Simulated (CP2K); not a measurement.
# Near-edge X-ray absorption of pyridinium by TDDFT

Wanted: line positions and strengths at the N K edge of pyridinium.

Main program and level: CP2K 2026.2; linear-response TDDFT with core-valence separation, all-electron GAPW.

### 1. The structure

Bond lengths: C1–C2 1.392 Å, C2–C3 1.389 Å, C3–N4 1.343 Å, N4–C5 1.343 Å, C1–C6 1.392 Å, C5–C6 1.389 Å, C1–H7 1.090 Å, C2–H8 1.088 Å, C3–H9 1.085 Å, N4–H10 1.021 Å, C5–H11 1.085 Å, C6–H12 1.088 Å. Angles: C1–C2–C3 119.1°, C1–C2–H8 120.3°, C3–C2–H8 120.6°, C2–C1–C6 119.7°, C2–C1–H7 120.2°, C6–C1–H7 120.2°, C2–C3–N4 119.9°, C2–C3–H9 123.1°, N4–C3–H9 117.0°, C3–N4–C5 122.4°, C3–N4–H10 118.8°, C5–N4–H10 118.8°, N4–C5–C6 119.9°, N4–C5–H11 117.0°.

### 2. Geometry

The start structure is a rough guess, built from the bonding pattern.

The input, run.inp:

```
&GLOBAL
  PROJECT mol
  RUN_TYPE GEO_OPT
  PRINT_LEVEL LOW
  PREFERRED_DIAG_LIBRARY SCALAPACK
&END GLOBAL
&MOTION
  &GEO_OPT
    OPTIMIZER BFGS
    MAX_ITER 60
    MAX_FORCE 6.0E-4
    MAX_DR 6.0E-3
    RMS_DR 3.0E-3
  &END GEO_OPT
&END MOTION
&FORCE_EVAL
  &DFT
    BASIS_SET_FILE_NAME BASIS_MOLOPT_UZH
    POTENTIAL_FILE_NAME POTENTIAL_UZH
    CHARGE 1
    &MGRID
      CUTOFF 320
      REL_CUTOFF 40
    &END MGRID
    &POISSON
      PERIODIC NONE
      PSOLVER WAVELET
    &END POISSON
    &SCF
      EPS_SCF 1.0E-6
      MAX_SCF 60
    &END SCF
    &XC
      &XC_FUNCTIONAL PBE
      &END XC_FUNCTIONAL
    &END XC
  &END DFT
  &SUBSYS
    &CELL
      ABC 12 12 12
      PERIODIC NONE
    &END CELL
    &TOPOLOGY
      &CENTER_COORDINATES
      &END CENTER_COORDINATES
    &END TOPOLOGY
    &COORD
      C     1.391200   -0.008200    0.029600
      C     0.699100    1.199100    0.020900
      C    -0.689400    1.181200   -0.008800
      N    -1.343200    0.007900   -0.028600
      C    -0.703000   -1.173000   -0.020800
      C     0.685200   -1.207200    0.008600
      H     2.480900   -0.014600    0.052800
      H     1.240200    2.142900    0.037100
      H    -1.294100    2.081900   -0.017300
      H    -2.364000    0.013900   -0.050400
      H    -1.318100   -2.066500   -0.038400
      H     1.215300   -2.157400    0.015200
    &END COORD
    &KIND C
      BASIS_SET TZV2P-MOLOPT-PBE-GTH-q4
      POTENTIAL GTH-PBE-q4
    &END KIND
    &KIND N
      BASIS_SET TZV2P-MOLOPT-PBE-GTH-q5
      POTENTIAL GTH-PBE-q5
    &END KIND
    &KIND H
      BASIS_SET TZV2P-MOLOPT-PBE-GTH-q1
      POTENTIAL GTH-PBE-q1
    &END KIND
  &END SUBSYS
&END FORCE_EVAL
```

Started as:

```sh
$ OMP_NUM_THREADS=4 cp2k.psmp -i run.inp -o run.out
```

Numbers of over 12 decimals in the logs are rounded to 6 here.

The program printed:

```text
 [... set-up and first SCF ...]
    15 DIIS/Diag.  0.98E-06    1.3     0.00000071       -41.7074981922 -3.38E-12
  *** SCF run converged in    15 steps ***
  Electronic density on regular grids:        -30.0000000000       -0.0000000000
  Core density on regular grids:               30.9999999978       -0.0000000022
  Total charge density on r-space grids:        0.9999999977
  Total charge density g-space grids:           0.9999999977
  Overlap energy of the core charge distribution:               2.9496e-06
[...]
Total charge density on r-space grids:        0.9999999977
  Total charge density g-space grids:           0.9999999977
  Overlap energy of the core charge distribution:               2.8173e-06
  Self energy of the core charge distribution:                -99.943914
  Core Hamiltonian energy:                                     30.897374
  Hartree energy:                                              40.432164
  Exchange-correlation energy:                                -13.093864
  Total energy:                                               -41.708237
 ENERGY| Total FORCE_EVAL ( QS ) energy [hartree]            -41.708237
```

The job ended after 1.9 min (4 threads of Arm Neoverse V1, shared host; peak memory 1.1 GiB; 3.9 min of CPU time).

The optimisation converged. Bond lengths (Å): C1–C2 1.400, C1–C6 1.400, C2–C3 1.386, C3–N4 1.355, N4–C5 1.356, C5–C6 1.386, C–H 1.088 to 1.090, N–H 1.022.

### 3. N K edge, PBEh(45%), aug-cc-pVDZ

One atom of each bonding pattern is excited: N4 (bonded to 2 C and H).

The input, run.inp:

```
&GLOBAL
  PROJECT mol
  RUN_TYPE ENERGY
  PRINT_LEVEL LOW
  PREFERRED_DIAG_LIBRARY SCALAPACK
&END GLOBAL
&FORCE_EVAL
  &DFT
    BASIS_SET_FILE_NAME EMSL_BASIS_SETS
    POTENTIAL_FILE_NAME POTENTIAL
    AUTO_BASIS RI_XAS MEDIUM
    CHARGE 1
    &MGRID
      CUTOFF 300
      REL_CUTOFF 50
      NGRIDS 5
    &END MGRID
    &QS
      METHOD GAPW
    &END QS
    &POISSON
      PERIODIC NONE
      PSOLVER WAVELET
    &END POISSON
    &SCF
      SCF_GUESS ATOMIC
      EPS_SCF 1.0E-07
      MAX_SCF 60
    &END SCF
    &XC
      &XC_FUNCTIONAL
        &HYB_GGA_XC_PBEH
          _BETA 0.45
        &END HYB_GGA_XC_PBEH
      &END XC_FUNCTIONAL
      &HF
        FRACTION 0.45
        &MEMORY
          MAX_MEMORY 6000
        &END MEMORY
      &END HF
    &END XC
    &XAS_TDP
      &DONOR_STATES
        DEFINE_EXCITED BY_INDEX
        ATOM_LIST 4
        STATE_TYPES 1s
        N_SEARCH 6
        LOCALIZE
      &END DONOR_STATES
      TAMM_DANCOFF T
      N_EXCITED 30
      GRID N 150 200
      &KERNEL
        RI_REGION 3
        &XC_FUNCTIONAL
          &HYB_GGA_XC_PBEH
            _BETA 0.45
          &END HYB_GGA_XC_PBEH
        &END XC_FUNCTIONAL
        &EXACT_EXCHANGE
          FRACTION 0.45
        &END EXACT_EXCHANGE
      &END KERNEL
    &END XAS_TDP
    &LOCALIZE
    &END LOCALIZE
  &END DFT
  &SUBSYS
    &CELL
      ABC 13 13 13
      PERIODIC NONE
    &END CELL
    &TOPOLOGY
      &CENTER_COORDINATES
      &END CENTER_COORDINATES
    &END TOPOLOGY
    &COORD
      C     1.394019   -0.009660    0.031040
      C     0.702750    1.207482    0.022468
      C    -0.682577    1.198586   -0.010901
      N    -1.332837    0.010125   -0.034463
      C    -0.698198   -1.188615   -0.023437
      C     0.686658   -1.217491    0.009654
      H     2.483234   -0.016759    0.056349
      H     1.228668    2.159580    0.040802
      H    -1.300292    2.093701   -0.017249
      H    -2.354727    0.015599   -0.053684
      H    -1.327083   -2.075993   -0.038830
      H     1.200386   -2.176556    0.018251
    &END COORD
    &KIND C
      BASIS_SET aug-cc-pVDZ
      POTENTIAL ALL
    &END KIND
    &KIND N
      BASIS_SET aug-cc-pVDZ
      POTENTIAL ALL
    &END KIND
    &KIND H
      BASIS_SET aug-cc-pVDZ
      POTENTIAL ALL
    &END KIND
  &END SUBSYS
&END FORCE_EVAL
```

The program printed:

```text
[banner, memory and clock lines left out]
 [... set-up lines ...]
 [... banner ...]
 TOTAL NUMBERS AND MAXIMUM NUMBERS
  Total number of            - Atomic kinds:                                   3
                             - Atoms:                                         12
                             - Shell sets:                                    78
                             - Shells:                                        84
                             - Primitive Cartesian functions:                144
                             - Cartesian basis functions:                    204
                             - Spherical basis functions:                    192
  Maximum angular momentum of the orbital basis functions:                     2
 SCF PARAMETERS         Density guess:                                    ATOMIC
                        max_scf:                                              60
                        max_scf_history:                                       0
                        max_diis:                                              4
                        eps_scf:                                        1.00E-07
                        eps_scf_history:                                0.00E+00
                        eps_diis:                                       1.00E-01
                        eps_eigval:                                     1.00E-05
                        level_shift [a.u.]:                             0.000000
                        Mixing method:                           DIRECT_P_MIXING
                        No outer SCF
 Extrapolation method: initial_guess
 Number of electrons:                                                         42
 Number of occupied orbitals:                                                 21
 Number of molecular orbitals:                                                21
 Number of orbital functions:                                                192
 Number of independent orbital functions:                                    192
 SCF WAVEFUNCTION OPTIMIZATION
  Step     Update method      Time    Convergence         Total energy    Change
     1 P_Mix/Diag. 0.40E+00    9.8     1.37052722      -246.6944502433 -2.47E+02
     2 P_Mix/Diag. 0.40E+00    2.1     0.66363875      -247.1861519514 -4.92E-01
     3 P_Mix/Diag. 0.40E+00    2.2     0.37768437      -247.5948909705 -4.09E-01
     4 P_Mix/Diag. 0.40E+00    2.1     0.22712434      -247.8899052451 -2.95E-01
     5 P_Mix/Diag. 0.40E+00    2.2     0.14959924      -248.0860012335 -1.96E-01
     6 P_Mix/Diag. 0.40E+00    2.1     0.11910228      -248.2108165342 -1.25E-01
     7 P_Mix/Diag. 0.40E+00    2.1     0.08918940      -248.2883808596 -7.76E-02
     8 DIIS/Diag.  0.17E-02    2.2     0.08835056      -248.3359207595 -4.75E-02
     9 DIIS/Diag.  0.10E-03    2.2     0.00015706      -248.4087445178 -7.28E-02
    10 DIIS/Diag.  0.30E-04    2.1     0.00014974      -248.4087445567 -3.89E-08
    11 DIIS/Diag.  0.22E-04    2.1     0.00010579      -248.4087445584 -1.72E-09
    12 DIIS/Diag.  0.51E-05    2.2     0.00002850      -248.4087445596 -1.20E-09
    13 DIIS/Diag.  0.18E-05    2.2     0.00000316      -248.4087445597 -1.02E-10
    14 DIIS/Diag.  0.62E-06    2.2     0.00000052      -248.4087445597 -4.86E-12
    15 DIIS/Diag.  0.27E-06    2.2     0.00000048      -248.4087445597  1.71E-13
    16 DIIS/Diag.  0.65E-07    2.2     0.00000023      -248.4087445597 -5.12E-13
    17 DIIS/Diag.  0.40E-07    2.1     0.00000006      -248.4087445597  1.71E-13
  *** SCF run converged in    17 steps ***
  Electronic density on regular grids:        -30.7926275157       11.2073724843
  Core density on regular grids:               43.0000000000       -0.0000000000
  Hard and soft densities (Lebedev):         -246.8647512253     -235.6573783760
  Total Rho_soft + Rho1_hard - Rho1_soft      -42.0000003649
  Total charge density (r-space):               0.9999996351
  Total Rho_soft + Rho0_soft (g-space):         0.9999995717
  Overlap energy of the core charge distribution:               1.05479e-05
  Self energy of the core charge distribution:               -201.826154
  Core Hamiltonian energy:                                    -41.441651
  Hartree energy:                                              79.573732
  Exchange-correlation energy:                                 -8.028508
  Hartree-Fock Exchange energy:                               -15.471853
  GAPW| Exc from hard and soft atomic rho1:                   -12.207211
  GAPW| local Eh = 1 center integrals:                        -49.007111
  Total energy:                                              -248.408745
  !===========================================================================!
  !                              XAS TDP                                      !
  !    Starting TDDFPT driven X-rays absorption spectroscopy calculations     !
  !===========================================================================!
  # Create and initialize the XAS_TDP environment
 LOCALIZE| The spread relative to a set of orbitals is computed
 LOCALIZE| Orbitals to be localized: Those with index between          1 and        6
 LOCALIZE| Spread defined by the Berry phase operator
 LOCALIZE| Optimal unitary transformation generated by Jacobi algorithm
  XAS_TDP| Reference calculation: Restricted Closed-Shell Kohn-Sham
  XAS_TDP| Tamm-Dancoff Approximation (TDA): On
  XAS_TDP| Transition Dipole Representation: VELOCITY
  XAS_TDP| EPS_PGF_XAS: 1.0E-05 (= EPS_PGF_ORB)
  XAS_TDP| EPS_FILTER: 1.0E-10
  XAS_TDP| Radial Grid(s) Info: Kind,  na,  nr
                                   N, 150, 200
  XAS_TDP| RI Region's Radius:  3.00 Ang
  XAS_TDP| XC Kernel Functional(s) used for the kernel:
 [... set-up lines ...]
  XAS_TDP| Exact Exchange Kernel: Yes
  EXACT_EXCHANGE| Scale: 0.450
  EXACT_EXCHANGE| Potential : Coulomb
  EXACT_EXCHANGE| EPS_SCREENING: 1.0E-08
  XAS_TDP| Overlap matrix occupation:  1.00
  # Localizing core orbitals for better identification
    Spread Functional     sum_in -w_i ln(|z_in|^2)    sum_in w_i(1-|z_in|^2)
                          sum_in w_i(1-|z_in|^2)/n
    Initial Spread (Berry) :                13.1429848584       11.5812827194
                                             1.9302137866
    Localization by iterative Jacobi rotation
    Localization  for spin   1 converged in      3 iterations
    Spread Functional     sum_in -w_i ln(|z_in|^2)    sum_in w_i(1-|z_in|^2)
                          sum_in w_i(1-|z_in|^2)/n
    Total Spread (Berry) :                   0.5631124768        0.5625298049
                                             0.0937549675
  # Diagonalize localized MOs wrt the KS matrix in the subspace of each excited
    atom for better donor state identification.
  # Assign the relevant subset of the    6  lowest energy MOs to excited atoms
                    Associated    Associated        Distance to   MO spread (Ang^2)
  Spin  MO index    atom index     atom kind    MO center (Ang)   -w_i ln(|z_ij|^2)
     1         1             4             N          1.693E-05           1.985E-02
  # Integrating the xc kernel on the atomic grids ...
      Excited atom, natoms in RI_REGION:
                 4                    9
  # Computing the RI 3-center Coulomb integrals ...
  # Computing the RI 3-center Exchange integrals for batch    1(/   1) of 1 atoms of kind: N
  # Start of calculations for donor state of type 1s for atom   4 of kind N
    The following localized MO(s) have been associated with the donor state(s)
    based on the overlap with the components of a minimal STO basis:
                                             Spin   MO index     overlap(sum)
                                                1          1          0.99277
    The next best overlap for spin 1 is 0.00000 for MO with index    1
    Mulliken population analysis retricted to the associated MO(s) yields:
                                                  Spin  MO index     charge
                                                     1         1      0.993
    Calculations done:
    First singlet XAS excitation energy (eV):                397.137467
  !===========================================================================!
  !     End of TDDFPT driven X-rays absorption spectroscopy calculations      !
  !===========================================================================!
 ENERGY| Total FORCE_EVAL ( QS ) energy [hartree]           -248.408745
```

Elapsed: 49 s, on 4 threads; peak memory 2.2 GiB.

192 basis functions. The leading line of an atom is its first one with 35 % of the strongest within 2.5 eV of its lowest line over the strength cut. The first lines with a strength over 0.0015, states within 0.01 eV together:

```tsv
atom	energy (eV)	states	strength, one atom
N4 (bonded to 2 C and H)	397.14	1	0.0394
	401.01	1	0.0207
	403.59	1	0.0068
	404.03	1	0.0071
	404.51	1	0.0025
	404.67	1	0.0102
	404.80	1	0.0020
```

On this uncorrected scale the thresholds (GW2X ionisation energy less its shift, from the run below) lie at N4 408.6 eV; lines above them are discretised continuum.

Broadened with Gaussians of full width 0.5 eV, alike atoms added (oscillator strength per eV; rows of zeros left out):

```tsv
E (eV)	sum
396.50	0.001
396.75	0.014
397.00	0.060
397.25	0.064
397.50	0.017
397.75	0.001
400.50	0.002
400.75	0.019
401.00	0.039
401.25	0.020
401.50	0.003
403.25	0.004
403.50	0.012
403.75	0.016
404.00	0.016
404.25	0.013
404.50	0.021
404.75	0.024
405.00	0.013
405.25	0.038
405.50	0.084
405.75	0.051
406.00	0.013
406.25	0.008
406.50	0.005
406.75	0.003
407.00	0.007
407.25	0.014
407.50	0.021
407.75	0.015
408.00	0.006
408.25	0.003
408.50	0.005
```

### 4. GW2X correction, N K edge

Changed: GW2X switched on. The orbitals of the earlier run with this functional and basis are copied in, so most of the SCF is skipped.

Edit run.inp of step 3 so:

```diff
@@ -25,3 +25,3 @@
     &SCF
-      SCF_GUESS ATOMIC
+      SCF_GUESS RESTART
       EPS_SCF 1.0E-07
@@ -64,2 +64,4 @@
       &END KERNEL
+      &GW2X
+      &END GW2X
     &END XAS_TDP
```

The program printed:

```text
 [... SCF ...]
 Total energy:                                              -248.408745
 [...]
  # Start of calculations for donor state of type 1s for atom   4 of kind N
    The following localized MO(s) have been associated with the donor state(s)
    based on the overlap with the components of a minimal STO basis:
                                             Spin   MO index     overlap(sum)
                                                1          1          0.99277
    The next best overlap for spin 1 is 0.00000 for MO with index    1
    Mulliken population analysis retricted to the associated MO(s) yields:
                                                  Spin  MO index     charge
                                                     1         1      0.993
    - GW2X correction for donor MO with spin  1 and MO index    1:
                             iteration                convergence (eV)
                                     1                       14.188868
                                     2                        3.590606
                                     3                        0.079418
                                     4                        0.000033
      Final GW2X shift for this donor MO (eV):   4.910487
    Calculations done:
    First singlet XAS excitation energy (eV):                402.047955
    Ionization potentials for XPS (GW2X):                    413.551939
  !===========================================================================!
  !     End of TDDFPT driven X-rays absorption spectroscopy calculations      !
  !===========================================================================!
 ENERGY| Total FORCE_EVAL ( QS ) energy [hartree]           -247.083068
```

Elapsed: 16 s, on 4 threads; peak memory 2.2 GiB.

The closing ENERGY line (-247.083 Ha) differs from the SCF total energy (-248.409 Ha); it is printed after the GW2X step and isn't used here.

Against PBEh(45%) in aug-cc-pVDZ, the leading line moves by +4.91 eV, to 402.05 eV.

```tsv
atom	GW2X shift (eV)	core ionisation energy (eV)	leading line (eV)	term value (eV)
N4	4.91	413.55	402.05	11.50
```

### 5. Another functional, N K edge

Changed: functional from PBEh(45%) to BHandHLYP.

Edit run.inp of step 3 so:

```diff
@@ -31,8 +31,7 @@
       &XC_FUNCTIONAL
-        &HYB_GGA_XC_PBEH
-          _BETA 0.45
-        &END HYB_GGA_XC_PBEH
+        &HYB_GGA_XC_BHANDHLYP
+        &END HYB_GGA_XC_BHANDHLYP
       &END XC_FUNCTIONAL
       &HF
-        FRACTION 0.45
+        FRACTION 0.5
         &MEMORY
@@ -56,8 +55,7 @@
         &XC_FUNCTIONAL
-          &HYB_GGA_XC_PBEH
-            _BETA 0.45
-          &END HYB_GGA_XC_PBEH
+          &HYB_GGA_XC_BHANDHLYP
+          &END HYB_GGA_XC_BHANDHLYP
         &END XC_FUNCTIONAL
         &EXACT_EXCHANGE
-          FRACTION 0.45
+          FRACTION 0.5
         &END EXACT_EXCHANGE
```

The program printed:

```text
 [... SCF ...]
 Total energy:                                              -248.528097
 [...]
  # Start of calculations for donor state of type 1s for atom   4 of kind N
    The following localized MO(s) have been associated with the donor state(s)
    based on the overlap with the components of a minimal STO basis:
                                             Spin   MO index     overlap(sum)
                                                1          1          0.99274
    The next best overlap for spin 1 is 0.00000 for MO with index    1
    Mulliken population analysis retricted to the associated MO(s) yields:
                                                  Spin  MO index     charge
                                                     1         1      0.993
    Calculations done:
    First singlet XAS excitation energy (eV):                399.527333
  !===========================================================================!
  !     End of TDDFPT driven X-rays absorption spectroscopy calculations      !
  !===========================================================================!
 ENERGY| Total FORCE_EVAL ( QS ) energy [hartree]           -248.528097
```

Wall time 51 s (4 threads); peak memory 2.2 GiB.

Against PBEh(45%) in aug-cc-pVDZ, the leading line moves by +2.39 eV, to 399.53 eV. The next line of N4 over the strength cut lies 3.53 eV higher, against 3.87.

(Part 1 of 2 ends here.)

[Banner, clock and machine lines of the logs are left out without a mark of their own.]

[Logs are printed without paths, hosts, clocks, repeated set-up lines and the standing remarks that a program may print on its own settings, such as how far it seeks lower states.]

[Hosts, paths, dates, database ids (printed as entryN), source tags and the programs' standing remarks are cut or masked in the printed files.]
